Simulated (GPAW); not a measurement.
# In2S2 monolayer in an electric field, part 3 of 3

Aim: the dipole that a field along the normal induces in In2S2 monolayer.

GPAW 26.7.0; GPAW, PAW setups; layer in a repeated cell with vacuum, relaxation of atoms and in-plane cell (the session's first sound run).

So far. Step 5 (In a field): The dipole is now -0.0497 e Å, against -3.5e-4 in the run without a field.

### Step 8. In a field

Level of this step: GPAW, PAW setups; slab in vacuum (GPAW).

run.py

```python
import json
import numpy as np
from ase import Atoms
from gpaw import GPAW, PW
from gpaw.external import ConstantElectricField

slab = Atoms(
    ['S', 'In', 'In', 'S'],
    positions=[
        [-0.00000, 2.25842, 7.00000],
        [0.00000, -0.00000, 8.17841],
        [-0.00000, 0.00000, 10.99807],
        [-0.00000, 2.25842, 12.17648]],
    cell=[[3.91168, -0.0, 0.0], [-1.95584, 3.38762, 0.0], [0.0, 0.0, 19.1765]],
    pbc=[True, True, False])

slab.calc = GPAW(mode=PW(400), xc='PBE', kpts={'size': (9, 9, 1), 'gamma': True},
                 occupations={'name': 'fermi-dirac', 'width': 0.05}, nbands='160%',
                 convergence={'density': 1e-05}, maxiter=200,
                 poissonsolver={'dipolelayer': 'xy'},
                 external=ConstantElectricField(0.1, [0, 0, 1]),
                 symmetry={'tolerance': 1e-3}, txt='slab.txt')
result = {}
energy = slab.get_potential_energy()
fermi = slab.calc.get_fermi_level()
v = slab.calc.get_electrostatic_potential().mean((0, 1)) - fermi
n = slab.calc.get_pseudo_density().mean((0, 1))
L = slab.cell[2, 2]
z = np.arange(len(v)) * L / len(v)
low, high = slab.positions[:, 2].min(), slab.positions[:, 2].max()
below, above = np.interp([low - 4.8, high + 4.8], z, v)
slopes = [np.interp(x, z, np.gradient(v, z)) for x in (low - 4.8, high + 4.8)]
eps = np.array([[slab.calc.get_eigenvalues(k, s) for k in range(len(slab.calc.get_ibz_k_points()))]
                for s in range(slab.calc.get_number_of_spins())]) - fermi
top, bottom = eps[eps < 0].max(), eps[eps > 0].min()
dipole = slab.get_dipole_moment()[2]
print(f'energy {energy:.4f} eV, Fermi level {fermi:.4f} eV, dipole {dipole:.5f} e A')
print(f'potential 4.8 A off the faces, from the Fermi level: lower {below:.4f} eV, upper {above:.4f} eV')
print(f'slope of the potential there: lower {slopes[0]:.5f}, upper {slopes[1]:.5f} eV/A')
print(f'nearest levels on the mesh: {top:.4f} and {bottom:.4f} eV')
print('magnetic moment', round(slab.get_magnetic_moment(), 3))
result.update(energy=energy, fermi=fermi, dipole=dipole, below=below, above=above, slopes=slopes, edges=[top, bottom],
              z=z.tolist(), v=v.tolist(), n=n.tolist(), positions=slab.positions.tolist(),
              forces=slab.get_forces(apply_constraint=False).tolist(), moments=slab.get_magnetic_moments().tolist())
json.dump(result, open('result.json', 'w'))
```

Launch:

```console
OMP_NUM_THREADS=1 OPENBLAS_NUM_THREADS=1 python run.py
```

What it wrote:

```text
energy -15.6089 eV, Fermi level -1.1915 eV, dipole 0.04971 e A
potential 4.8 A off the faces, from the Fermi level: lower 5.7836 eV, upper 5.1047 eV
slope of the potential there: lower -0.00018, upper 0.00015 eV/A
nearest levels on the mesh: -0.9110 and 0.7749 eV
magnetic moment 0.0
```

The job ended after 96 s (1 thread of Arm Neoverse V1, shared host; peak memory 0.33 GiB).

The electrostatic potential energy of an electron (without an applied field's), less the Fermi level, planar mean oscillates, so the rows of the table below give means over windows of 1 Å about each position, cut where the curve ends. Its maxima inside the range that stand out by 2 % of the span (Å: eV): 7.6: -7.62, 9.6: 2.22, 11.6: -8.00. Its minima: 7.0: -12.3, 8.2: -13.5, 11.0: -13.8, 12.1: -12.8.

The electrostatic potential energy of an electron (without an applied field's), less the Fermi level, planar mean by z; means over each step:

z (Å), electrostatic potential energy of an electron (without an applied field's), less the Fermi level, planar mean (eV) and a bar from the least value:
```
        0        5.7 ##############################
        1        5.8 ##############################
        2        5.8 ##############################
        3        5.8 ##############################
        4        5.8 ##############################
        5        5.7 ##############################
        6        3.4 ##########################
        7       -8.7 ####
        8      -10.9 
        9       -1.7 #################
       10       -0.1 ####################
       11      -11.1 
       12       -9.9 ##
       13        1.3 ######################
       14        4.9 ############################
       15        5.1 #############################
       16        5.1 #############################
       17        5.1 #############################
       18        5.1 #############################
       19        5.2 #############################
```

The dipole is now 0.0497 e Å, against -3.5e-4 in the run without a field.

### Step 9. In a field

run.py: that of step 8 with these lines changed.

```diff
@@ -20,3 +20,3 @@
                  poissonsolver={'dipolelayer': 'xy'},
-                 external=ConstantElectricField(0.1, [0, 0, 1]),
+                 external=ConstantElectricField(0.2, [0, 0, 1]),
                  symmetry={'tolerance': 1e-3}, txt='slab.txt')
```

What it wrote:

```text
energy -15.6164 eV, Fermi level -1.1931 eV, dipole 0.09943 e A
potential 4.8 A off the faces, from the Fermi level: lower 6.1254 eV, upper 4.7677 eV
slope of the potential there: lower -0.00020, upper 0.00013 eV/A
nearest levels on the mesh: -0.9105 and 0.7749 eV
magnetic moment 0.0
```

Elapsed: 96 s, on 1 thread; peak memory 0.33 GiB.

The dipole is now 0.0994 e Å, against -3.5e-4 in the run without a field.

### Step 10. Field on

run.py: that of step 9 with these lines changed.

```diff
@@ -20,3 +20,3 @@
                  poissonsolver={'dipolelayer': 'xy'},
-                 external=ConstantElectricField(0.2, [0, 0, 1]),
+                 external=ConstantElectricField(0.3, [0, 0, 1]),
                  symmetry={'tolerance': 1e-3}, txt='slab.txt')
```

What it wrote:

```text
energy -15.6288 eV, Fermi level -1.1954 eV, dipole 0.14917 e A
potential 4.8 A off the faces, from the Fermi level: lower 6.4687 eV, upper 4.4317 eV
slope of the potential there: lower -0.00023, upper 0.00012 eV/A
nearest levels on the mesh: -0.9099 and 0.7746 eV
magnetic moment 0.0
```

Elapsed: 96 s, on 1 thread; peak memory 0.33 GiB.

The dipole is now 0.149 e Å, against -3.5e-4 in the run without a field.

### Step 11. The series

The members are put on one axis.

This step: induced dipole against applied field (GPAW 26.7.0).

Dipole along the normal against field:

```
field (V/Å)  dipole along the normal (e·Å)
     -0.200                        -0.0994
     -0.100                        -0.0497
     -0.050                        -0.0249
      0.000                        -3.5e-4
      0.050                         0.0249
      0.100                         0.0497
      0.200                         0.0994
      0.300                          0.149
```

### Step 12. A changed run

One more run, with changed settings.

This step: GPAW, PAW setups; slab in vacuum (GPAW 26.7.0).

run.py: that of step 10 with these lines changed.

```diff
@@ -4,3 +4,2 @@
 from gpaw import GPAW, PW
-from gpaw.external import ConstantElectricField
 
@@ -17,6 +16,5 @@
 slab.calc = GPAW(mode=PW(400), xc='PBE', kpts={'size': (9, 9, 1), 'gamma': True},
-                 occupations={'name': 'fermi-dirac', 'width': 0.05}, nbands='160%',
-                 convergence={'density': 1e-05}, maxiter=200,
+                 occupations={'name': 'fermi-dirac', 'width': 1.0}, nbands='160%',
+                 convergence={'density': 1e-05}, maxiter=50,
                  poissonsolver={'dipolelayer': 'xy'},
-                 external=ConstantElectricField(0.3, [0, 0, 1]),
                  symmetry={'tolerance': 1e-3}, txt='slab.txt')
```

What it wrote:

```text
energy -14.7781 eV, Fermi level -1.0175 eV, dipole -0.00035 e A
potential 4.8 A off the faces, from the Fermi level: lower 5.3377 eV, upper 5.3413 eV
slope of the potential there: lower -0.02538, upper 0.02538 eV/A
nearest levels on the mesh: -1.2552 and 0.4830 eV
magnetic moment 0.0
```

The job ended after 33 s (1 thread; peak memory 0.22 GiB).

The run finished. A setting was moved off its sound value on purpose, so it serves as a test and not as the result.

The fault put into the input: a smearing of electronvolts (width = 1.0).

### Step 13. Summary of results

```yaml
work_function_both_faces_fermi_level_placed_in_the_gap_by_the_smearing: 5.45 eV
ionisation_energy_from_the_upper_face_highest_filled_level_on_the_mesh: 6.36 eV
electron_affinity_from_the_upper_face_lowest_empty_kohn_sham_level_on_the_mesh: 4.67 eV
dipole_along_the_normal: -3.5e-4 e Å
induced_dipole_per_field: 0.497 e Å per V/Å
out_of_plane_polarisability_per_area_alpha_eps_0_a: 6.79 Å
```

In words: The field induces 0.497 e Å per V/Å, a polarisable thickness α/(ε0 A) of 6.79 Å beside 5.18 Å between the outermost nuclei. A perfect conductor would give the distance between its two image planes; a dielectric of thickness t gives t(1 - 1/ε). The levels nearest the Fermi level on the mesh lie 1.69 eV apart, so the slab is gapped there: the smearing puts the Fermi level inside the gap, and from either face the ionisation energy is the work function plus 0.91 eV. Both are Kohn-Sham levels on the mesh, and semilocal gaps are too small, so the affinity tends to come out too large and the ionisation energy too small. The induced dipole is linear in the field over this range. The small printed dipole stands for a step of 4.8 meV from the lower to the upper face, and the probes find 3.6 meV; values this small are near the numerical noise of both. The layer's cell and atoms come from the relaxation; spin-orbit coupling and temperature are left out.

[Logs are printed without paths, hosts, clocks, repeated set-up lines and the standing remarks that a program may print on its own settings, such as how far it seeks lower states.]

[Hosts, paths, dates, database ids (printed as entryN), source tags and the programs' standing remarks are cut or masked in the printed files.]
